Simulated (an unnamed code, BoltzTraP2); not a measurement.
## RbSrBr3 (invented, perovskite type): band edges, effective masses and transport

How do electrons and holes move in RbSrBr3 (invented, perovskite type)? Find the band edges, their curvature and the transport coefficients against doping.

Main program and level: unnamed code; DFT PBE, scalar-relativistic, plane waves, PAW.

### 1. The starting structure

Symmetry: Pm-3m, No. 221, cubic system. The conventional cell has a = 6.280 Å, b = 6.280 Å, c = 6.280 Å, α = 90.00°, β = 90.00°, γ = 90.00°. Rb has 12 Br at 4.44 Å nearest. Nearest to Sr lie 6 Br at 3.14 Å. Br has 2 Sr at 3.14 Å and 4 Rb at 4.44 Å nearest. Farther neighbours and most contacts between anions are not listed.

### 2. A first look on a coarse mesh

A coarse mesh with broad smearing shows cheaply whether there is a gap and how far the cell is from rest. The later settings follow from it.

Contents of input.yaml:

```yaml
crystal:
  lattice:
    - [6.28, 0.0, 0.0]
    - [0.0, 6.28, 0.0]
    - [0.0, 0.0, 6.28]
  atoms:
    - { symbol: Rb, position: [0.0, 0.0, 0.0] }
    - { symbol: Sr, position: [0.5, 0.5, 0.5] }
    - { symbol: Br, position: [0.5, 0.5, 0.0] }
    - { symbol: Br, position: [0.5, 0.0, 0.5] }
    - { symbol: Br, position: [0.0, 0.5, 0.5] }
kpoints:
  mp_grid: { grid: [4, 4, 4] }
hamiltonian:
  xc: pbe
scf:
  occupations: { method: gaussian, width: 0.1 }
output:
  forces: true
  stress: true
  eigenvalues: true
```

Command:

```sh
$ dft run input.yaml --threads 4 --pin off --max-ram 9216MiB --backend cpu --events-out ev --progress --plain --runs-dir out
```

Numbers of over 12 decimals in the logs are rounded to 6 here.

Log:

```text
Engine: dft, x86_64-unknown-linux-gnu
Pseudopotentials: kind: paw
Pseudopotential: Rb, paw, valence charge 9, recommended cutoff 420 eV (normal), Rb.paw
Pseudopotential: Sr, paw, valence charge 10, recommended cutoff 420 eV (normal), Sr.paw
Pseudopotential: Br, paw, valence charge 7, recommended cutoff 420 eV (normal), Br.paw
Functional definition: PBE
  parameter kappa = 0.804
  parameter beta = 0.066725
  exchange = pbe_x(kappa = kappa, mu = beta*pi^2/3)
  correlation = pbe_c(beta = beta)
Crystal: 5 atoms, lattice volume = 247.673 Å³
Basis set: ecut = 420 eV, 4945 PW (Γ), exchange–correlation on 90×90×90 points (8 copies of the dense FFT grid, shifted against one another)
Bands: 25, of which v1, the nominal top of the filled ones, is band 20 counted from 1 (19 counted from 0)
Symmetry: 48 space group operations
Space group: Pm-3m (ITA 221), of the structure as read, at distance tolerance 6.3e-5 Å
k-points: 10 of 64
Non-local potential: Rb, projectors of the file, l = 0: 3, l = 1: 2, l = 2: 2
Non-local potential: Sr, projectors of the file, l = 0: 3, l = 1: 2, l = 2: 2
Non-local potential: Br, projectors of the file, l = 0: 2, l = 1: 2, l = 2: 2
PAW form: soft (Blöchl's): semilocal exchange-correlation on the pseudo side does not see the compensation charge
PAW one-centre angular grid: Rb, 110 points (default); XC on 64 Gauss nodes
PAW one-centre angular grid: Sr, 110 points (default); XC on 64 Gauss nodes
PAW one-centre angular grid: Br, 110 points (default); XC on 64 Gauss nodes
Initial density: superposition of atomic densities (neutral atoms: chi_scale 0, normalization atom), corrected by the library's trained network
Initial wavefunctions: pseudopotential atomic-orbital guess
Functional: x = pbe(κ = 0.804, μ = 0.219515), c = pbe(β = 0.066725)
SCF iter   1: F=—  HF=-15170.729799 eV  |F-HF|=—  |Δ(HF+E_count)|=         —  Δρ=6.33e-4  dr2=2.70e-3  ethr=1.77e-3  ⟨swp⟩=12.0  Hψ=1623  notcnv=0
preconditioner: auto → Resta (q_TF=auto, 2.013 Å⁻¹)  ε∞=2.5  [insulator: Δε(μ)=3.648 eV  Ē_g=10.666 eV  σ=0.100 eV  W_gap=1.00  n_scr=32 (ndim 8)  ℏωp=12.9 eV  f_vac=0.161  D(μ)=0.00/eV (n_scr^D=0)  ε∞_Penn≈2.5]
SCF iter   2: F=—  HF=-15170.731238 eV  |F-HF|=—  |Δ(HF+E_count)|=   1.44e-3  Δρ=3.17e-4  dr2=8.12e-4  ethr=6.75e-6  ⟨swp⟩=3.1  Hψ=613  notcnv=0  defer=2
SCF iter   3: F=—  HF=-15170.731523 eV  |F-HF|=—  |Δ(HF+E_count)|=   2.85e-4  Δρ=8.09e-5  dr2=4.35e-5  ethr=2.03e-6  ⟨swp⟩=2.4  Hψ=404  notcnv=0
automatic band count: iteration 3 solves 24 bands in place of 25: the levels show a gap, and the empty bands left out lie too high to hold charge; the band table lists the bands solved (type scf.n_extra_bands for more)
SCF iter   4: F=—  HF=-15170.731577 eV  |F-HF|=—  |Δ(HF+E_count)|=   5.41e-5  Δρ=2.23e-5  dr2=1.41e-6  ethr=1.09e-7  ⟨swp⟩=2.0  Hψ=402  notcnv=0
SCF iter   5: F=—  HF=-15170.731577 eV  |F-HF|=—  |Δ(HF+E_count)|=   5.59e-7  Δρ=6.99e-6  dr2=1.77e-7  ethr=3.53e-9  ⟨swp⟩=2.0  Hψ=406  notcnv=0
SCF iter   6: F=-15170.731578 eV  HF=-15170.731578 eV  |F-HF|=8.55e-11  |Δ(HF+E_count)|=   1.80e-7  Δρ=2.25e-6  dr2=2.09e-8  ethr=2.50e-10  ⟨swp⟩=8.7  Hψ=1283  notcnv=0
SCF 1 converged in 6 iterations: F = -15170.731578 eV  dr2 = 2.09e-8
  greatest PAW one-centre occupation: 0.986 electrons in one spin orbital (limit 2), on the Sr atom at site 1 (counted from 0), in its partial waves of l = 0
SCF converged after 6 iterations
Free energy (F): -15170.731578 eV
Harris-Foulkes:  -15170.731578 eV  (|F-HF|=8.55e-11)
Internal energy: -15170.731578 eV  (E = F + TS)
E sigma→0 (E₀):  -15170.731578 eV
Fermi energy:    2.025508 eV
--- Per-component energies (eV) ---
  E_band       = -351.504526
  E_kinetic    = 833.705469
  E_local      = -2376.022077  (includes V_loc(G=0)·N_el)
  E_nonlocal   = 584.684517
  E_hartree    = 663.546715
  E_xc         = -1096.956536
  E_vxc        = -608.756359  (∫ρ·V_xc dr)
  E_paw        = -12052.273243  (= ΣΔE_a)
  E_vpaw       = -112.207085  (= ΣTr[D̂ρ^β])
  E_aug_tail   = -0.000002  (compensation charges beyond the density's cutoff)
  E_ewald      = -1727.416422
  E_smearing   = -0.000000  (= −TS)
  E_closure    = 0.000000  (closes the sum)
  Σ components = -15170.731578   (vs F -15170.731578, Δ=0.00e0)
--- Forces (eV/Å), atoms counted from 1 ---
  atom   1  Rb    -0.00000000     0.00000000     0.00000000
  atom   2  Sr     0.00000000    -0.00000000    -0.00000000
  atom   3  Br    -0.00000000     0.00000000    -0.00000000
  atom   4  Br    -0.00000000    -0.00000000     0.00000000
  atom   5  Br     0.00000000    -0.00000000     0.00000000
  max |Σ_I F_I| component: 5.72e-30 eV/Å
--- Stress (GPa, compression-positive) ---
       -1.690228       0.000000       0.000000
       -0.000000      -1.690228      -0.000000
        0.000000      -0.000000      -1.690228
  P = ⅓ Tr σ = -1.6902 GPa (-16.902 kbar)
--- Band table (eV; the first three rows and the last of 10) ---
  k-point 0: bands = [... 16 lower, -0.1337, -0.0404, -0.0404, -0.0404, 3.8460, 5.4072, 5.4072, 5.4072]
  k-point 1: bands = [... 16 lower, -0.2147, -0.1694, -0.0719, -0.0719, 4.3430, 5.4773, 5.7812, 5.7812]
  k-point 2: bands = [... 16 lower, -0.3303, -0.2042, -0.0840, -0.0840, 5.3189, 5.3621, 5.5572, 6.2838]
  k-point 9: bands = [... 16 lower, -0.8302, 0.2005, 0.2005, 0.2005, 5.3880, 6.2930, 6.2930, 6.2930]
```

Wall time 0.68 s (4 threads of Intel Xeon 6975P-C (Granite Rapids), shared host); peak memory 0.59 GiB.

This step gave:

* free energy: -15170.7316 eV
* pressure: -1.690 GPa
* energy per atom: -3034.1463 eV
* volume per atom: 49.53 Å³
* VBM k: -0.5, -0.5, -0.5
* CBM k: 0, 0, 0
* gap on the ground-state mesh: 3.646 eV
* direct gap on the ground-state mesh: 3.886 eV

The cell starts stretched (-1.7 GPa), and the mesh shows a gap of 3.65 eV.

### 3. Relaxation

Gaps and masses hang on the geometry, which is therefore relaxed at this level first.

Changes to input.yaml since step 2:

```diff
@@ -16,3 +16,3 @@
 scf:
-  occupations: { method: gaussian, width: 0.1 }
+  occupations: { method: gaussian, width: 0.02 }
 output:
@@ -21 +21,6 @@
   eigenvalues: true
+relax:
+  adjacent_minimum: "off"
+  f_tol: 0.005
+  max_steps: 80
+  cell: { stress_tol: 0.05 }
```

Log:

```text
[...]
Crystal: 5 atoms, lattice volume = 247.673 Å³
Basis set: ecut = 420 eV, 4945 PW (Γ), exchange–correlation on 90×90×90 points (8 copies of the dense FFT grid, shifted against one another)
Bands: 25, of which v1, the nominal top of the filled ones, is band 20 counted from 1 (19 counted from 0)
Symmetry: 48 space group operations
[...]
k-points: 10 of 64
[...]
SCF iter   1: F=—  HF=-15170.729529 eV  |F-HF|=—  |Δ(HF+E_count)|=         —  Δρ=6.36e-4  dr2=2.74e-3  ethr=1.77e-3  ⟨swp⟩=14.2  Hψ=1715  notcnv=0
[...]
SCF iter   6: F=-15170.731578 eV  HF=-15170.731578 eV  |F-HF|=1.45e-8  |Δ(HF+E_count)|=   1.85e-7  Δρ=2.53e-6  dr2=2.67e-8  ethr=2.50e-10  ⟨swp⟩=11.4  Hψ=1317  notcnv=0
SCF 1 converged in 6 iterations: F = -15170.731578 eV  dr2 = 2.67e-8
[...]
relax step   1: F+E_penalty+E_count = -15170.73157753 eV  Δ(F+E_penalty+E_count) = +0.000e0 eV  max|allowed force component| = 5.422e-29 eV/Å  Δτ_max = 0.0000 Å  P = -1.690 GPa  Ω = 247.673 Å³  (6 SCF iters, dr2 threshold 1.00e-7 eV, accepted)
Crystal: 5 atoms, lattice volume = 235.909 Å³
Basis set: ecut = 420 eV, 4625 PW (Γ), exchange–correlation on 90×90×90 points (8 copies of the dense FFT grid, shifted against one another)
[...]
iter 1 solved again at ethr=3.29e-5 eV; its pass at ethr=3.10e-3 eV (dr2=1.32e-2 eV) is discarded
[...]
SCF iter   5: F=-15170.839760 eV  HF=-15170.839759 eV  |F-HF|=8.92e-7  |Δ(HF+E_count)|=   5.34e-6  Δρ=1.01e-5  dr2=3.79e-7  ethr=1.25e-9  ⟨swp⟩=8.7  Hψ=1362  notcnv=0
SCF 2 converged in 5 iterations: F = -15170.839760 eV  dr2 = 3.79e-7
relax step   2: F+E_penalty+E_count = -15170.83975950 eV  Δ(F+E_penalty+E_count) = -1.082e-1 eV  max|allowed force component| = 6.672e-30 eV/Å  Δτ_max = 0.0000 Å  P = -1.224 GPa  Ω = 235.909 Å³  energy of the carried Pulay correction = +3.102e-4 eV  (5 SCF iters, dr2 threshold 5.00e-7 eV, accepted)
Crystal: 5 atoms, lattice volume = 209.827 Å³
Basis set: ecut = 420 eV, 4067 PW (Γ), exchange–correlation on 90×90×90 points (8 copies of the dense FFT grid, shifted against one another)
[...]
SCF iter   6: F=-15170.915344 eV  HF=-15170.915344 eV  |F-HF|=1.43e-7  |Δ(HF+E_count)|=   5.48e-6  Δρ=4.39e-6  dr2=7.34e-8  ethr=1.25e-9  ⟨swp⟩=8.9  Hψ=1351  notcnv=0
SCF 3 converged in 6 iterations: F = -15170.915344 eV  dr2 = 7.34e-8
[...]
relax step   3: F+E_penalty+E_count = -15170.91534440 eV  Δ(F+E_penalty+E_count) = -7.558e-2 eV  max|allowed force component| = 4.174e-30 eV/Å  Δτ_max = 0.0000 Å  P = +0.497 GPa  Ω = 209.827 Å³  energy of the carried Pulay correction = +1.055e-3 eV  (6 SCF iters, dr2 threshold 5.00e-7 eV, accepted)
[...]
relax step   4: F+E_penalty+E_count = -15170.92381724 eV  Δ(F+E_penalty+E_count) = -8.473e-3 eV  max|allowed force component| = 6.432e-29 eV/Å  Δτ_max = 0.0000 Å  P = -0.079 GPa  Ω = 216.752 Å³  energy of the carried Pulay correction = +8.490e-4 eV  (5 SCF iters, dr2 threshold 5.00e-7 eV, accepted)
[...]
relax step   5: F+E_penalty+E_count = -15170.92409873 eV  Δ(F+E_penalty+E_count) = -2.815e-4 eV  max|allowed force component| = 3.425e-30 eV/Å  Δτ_max = 0.0000 Å  P = +0.001 GPa  Ω = 215.718 Å³  energy of the carried Pulay correction = +8.793e-4 eV  (5 SCF iters, dr2 threshold 1.55e-8 eV, accepted)
[...]
SCF iter   5: F=-15170.922986 eV  HF=-15170.922986 eV  |F-HF|=1.82e-12  |Δ(HF+E_count)|=  2.64e-10  Δρ=1.18e-7  dr2=2.30e-11  ethr=1.00e-12  ⟨swp⟩=6.7  Hψ=1188  notcnv=0
SCF 6 converged in 5 iterations: F = -15170.922986 eV  dr2 = 2.30e-11
relax step   6: F+E_penalty+E_count = -15170.92298615 eV  Δ(F+E_penalty+E_count) = +1.113e-3 eV  max|allowed force component| = 3.359e-30 eV/Å  Δτ_max = 0.0000 Å  P = +0.003 GPa  Ω = 215.718 Å³  stress off target by 2.60e-3 GPa  SCF on the basis re-selected at this cell (its energy is not comparable with the rows above)  (5 SCF iters)
basis re-selected at this cell: Δ(F+E_penalty+E_count) = +1.113e-3 eV, ΔP = +0.002 GPa vs the last step (what re-selecting the basis moved, of the pressure what is left beyond the Pulay correction that the steps carried, after the strain that the cell walked since its last selection, with what the two solves' SCF thresholds leave and, on support functions, any second-order correction that the steps lacked; it is no m [...]
SCF converged after 5 iterations
Free energy (F): -15170.922986 eV
[...]
Internal energy: -15170.922986 eV  (E = F + TS)
E sigma→0 (E₀):  -15170.922986 eV
Fermi energy:    2.976151 eV
[...]
--- Stress (GPa, compression-positive) ---
        0.002595      -0.000000      -0.000000
       -0.000000       0.002595       0.000000
       -0.000000       0.000000       0.002595
  P = ⅓ Tr σ = 0.0026 GPa (0.026 kbar)
--- Band table (eV; the first three rows and the last of 10) ---
  k-point 0: bands = [... 16 lower, 0.6031, 0.7953, 0.7953, 0.7953, 4.9147, 6.2706, 6.2706, 6.2706, ... 1 higher]
  k-point 1: bands = [... 16 lower, 0.4999, 0.5511, 0.7440, 0.7440, 5.4809, 6.3606, 6.7554, 6.7554, ... 1 higher]
  k-point 2: bands = [... 16 lower, 0.3437, 0.5011, 0.7182, 0.7182, 6.4662, 6.5828, 6.6299, 7.4413, ... 1 higher]
  k-point 9: bands = [... 16 lower, -0.2557, 1.0375, 1.0375, 1.0375, 6.4084, 7.3342, 7.3342, 7.3342, ... 1 higher]
--- Relaxed structure (5 steps of the walk, 5 accepted, 1 SCFs on fresh bases) ---
  F+E_penalty+E_count = -15170.92298615 eV   max|allowed force component| = 3.359e-30 eV/Å   (the final SCF, on the basis selected at the relaxed cell)
  cell:  # Å, volume = 215.7177 Å³
    - [5.997385, 0, 0]
    - [0, 5.997385, 0]
    - [0, 0, 5.997385]
  atoms:
    - { symbol: Rb, position: [0, 0, 0] }
    - { symbol: Sr, position: [0.5, 0.5, 0.5] }
    - { symbol: Br, position: [0.5, 0.5, 0] }
    - { symbol: Br, position: [0.5, 0, 0.5] }
    - { symbol: Br, position: [0, 0.5, 0.5] }
```

Run time: 4.6 s. Hardware: 4 threads; peak memory 0.6 GiB; 16 s of CPU time.

Step by step:

```tsv
step	energy less that of the first step (eV)	largest force component (eV/Å)	pressure (GPa)	volume (Å³)
1	0.0000	0.0000	-1.69	247.67
2	-0.1082	0.0000	-1.22	235.91
3	-0.1838	0.0000	0.50	209.83
4	-0.1922	0.0000	-0.08	216.75
5	-0.1925	0.0000	0.00	215.72
6*	-0.1914	0.0000	0.00	215.72
```

Relaxation steps marked * repeat the geometry before them on a plane-wave basis chosen anew for their cell, so energy and pressure can jump there.

Forces are held to the 48 operations that the run works with; a distortion that breaks them can't arise in this run.

```tsv
conventional cell, symmetrised	before	after	change
a (Å)	6.280	5.997	-4.5 %
b (Å)	6.280	5.997	-4.5 %
c (Å)	6.280	5.997	-4.5 %
volume (Å³/atom)	49.53	43.14	-12.9 %
```

The relaxed structure:

```
Rb Sr Br
1.0
     5.99739    0.00000    0.00000
     0.00000    5.99739    0.00000
     0.00000    0.00000    5.99739
Rb Sr Br
1 1 3
Direct
  0.00000 0.00000 0.00000
  0.50000 0.50000 0.50000
  0.50000 0.50000 0.00000
  0.50000 0.00000 0.50000
  0.00000 0.50000 0.50000
```

This step gave:

* free energy: -15170.9230 eV
* pressure: 0.002595 GPa
* energy per atom: -3034.1846 eV
* volume per atom: 43.14 Å³
* gap on the ground-state mesh: 3.877 eV
* direct gap on the ground-state mesh: 4.119 eV

The relaxation ends with a pressure of 0.00 GPa.

### 4. Relaxation

This relaxation starts from the cell in which the run before ended, with a plane-wave basis chosen for that cell.

Changes to input.yaml since step 3:

```diff
@@ -2,5 +2,5 @@
   lattice:
-    - [6.28, 0.0, 0.0]
-    - [0.0, 6.28, 0.0]
-    - [0.0, 0.0, 6.28]
+    - [5.997385001, 0.0, 0.0]
+    - [0.0, 5.997385001, 0.0]
+    - [0.0, 0.0, 5.997385001]
   atoms:
```

Log:

```text
[...]
Crystal: 5 atoms, lattice volume = 215.718 Å³
Basis set: ecut = 420 eV, 4169 PW (Γ), exchange–correlation on 90×90×90 points (8 copies of the dense FFT grid, shifted against one another)
Bands: 25, of which v1, the nominal top of the filled ones, is band 20 counted from 1 (19 counted from 0)
Symmetry: 48 space group operations
[...]
k-points: 10 of 64
[...]
--- Relaxed structure (1 steps of the walk, 1 accepted, 1 SCFs on fresh bases) ---
[...]
cell:  # Å, volume = 215.7177 Å³
    - [5.997385001, 0.0, 0.0]
    - [0.0, 5.997385001, 0.0]
    - [0.0, 0.0, 5.997385001]
  atoms:
    - { symbol: Rb, position: [0.0, 0.0, 0.0] }
    - { symbol: Sr, position: [0.5, 0.5, 0.5] }
    - { symbol: Br, position: [0.5, 0.5, 0.0] }
    - { symbol: Br, position: [0.5, 0.0, 0.5] }
    - { symbol: Br, position: [0.0, 0.5, 0.5] }
[key lines of the parts left out:]
SCF converged after 4 iterations
Free energy (F): -15170.922986 eV
Fermi energy:    2.976154 eV
P = ⅓ Tr σ = 0.0026 GPa (0.026 kbar)
```

Elapsed: 1.5 s, on 4 threads; peak memory 0.59 GiB; 4.8 s of CPU time.

Little changed from the start: no atom moved by 0.005 Å and no cell edge by 0.1 %.

This step gave:

| Quantity | Value |
| --- | --- |
| pressure | 0.002596 GPa |

### 5. Tight relaxation

The runs that follow take small differences, which need a base closer to rest than an ordinary relaxation gives.

Changes to input.yaml since step 4:

```diff
@@ -16,3 +16,3 @@
 scf:
-  occupations: { method: gaussian, width: 0.02 }
+  occupations: { method: fixed }
 output:
@@ -23,4 +23,4 @@
   adjacent_minimum: "off"
-  f_tol: 0.005
-  max_steps: 80
-  cell: { stress_tol: 0.05 }
+  f_tol: 0.001
+  max_steps: 60
+  cell: { stress_tol: 0.01 }
```

Log:

```text
[...]
Crystal: 5 atoms, lattice volume = 215.718 Å³
Basis set: ecut = 420 eV, 4169 PW (Γ), exchange–correlation on 90×90×90 points (8 copies of the dense FFT grid, shifted against one another)
Bands: 25, of which v1, the nominal top of the filled ones, is band 20 counted from 1 (19 counted from 0)
Symmetry: 48 space group operations
[...]
k-points: 10 of 64
[...]
--- Relaxed structure (1 steps of the walk, 1 accepted, 1 SCFs on fresh bases) ---
[...]
cell:  # Å, volume = 215.7177 Å³
    - [5.997385001, 0.0, 0.0]
    - [0.0, 5.997385001, 0.0]
    - [0.0, 0.0, 5.997385001]
  atoms:
    - { symbol: Rb, position: [0.0, 0.0, 0.0] }
    - { symbol: Sr, position: [0.5, 0.5, 0.5] }
    - { symbol: Br, position: [0.5, 0.5, 0.0] }
    - { symbol: Br, position: [0.5, 0.0, 0.5] }
    - { symbol: Br, position: [0.0, 0.5, 0.5] }
[key lines of the parts left out:]
SCF converged after 7 iterations
Free energy (F): -15170.922986 eV
Fermi energy:    1.037454 eV
P = ⅓ Tr σ = 0.0026 GPa (0.026 kbar)
```

Wall time 1.8 s (4 threads); peak memory 0.57 GiB; 5.9 s of CPU time.

Little changed from the start: no atom moved by 0.005 Å and no cell edge by 0.1 %.

[end of part 1 of 2]

[Launcher and loader lines and one remark on files are left out of these logs.]

[Logs are printed without paths, hosts, clocks, repeated set-up lines and the standing remarks that a program may print on its own settings, such as how far it seeks lower states.]

[Hosts, paths, dates, database ids (printed as entryN), source tags and the programs' standing remarks are cut or masked in the printed files.]
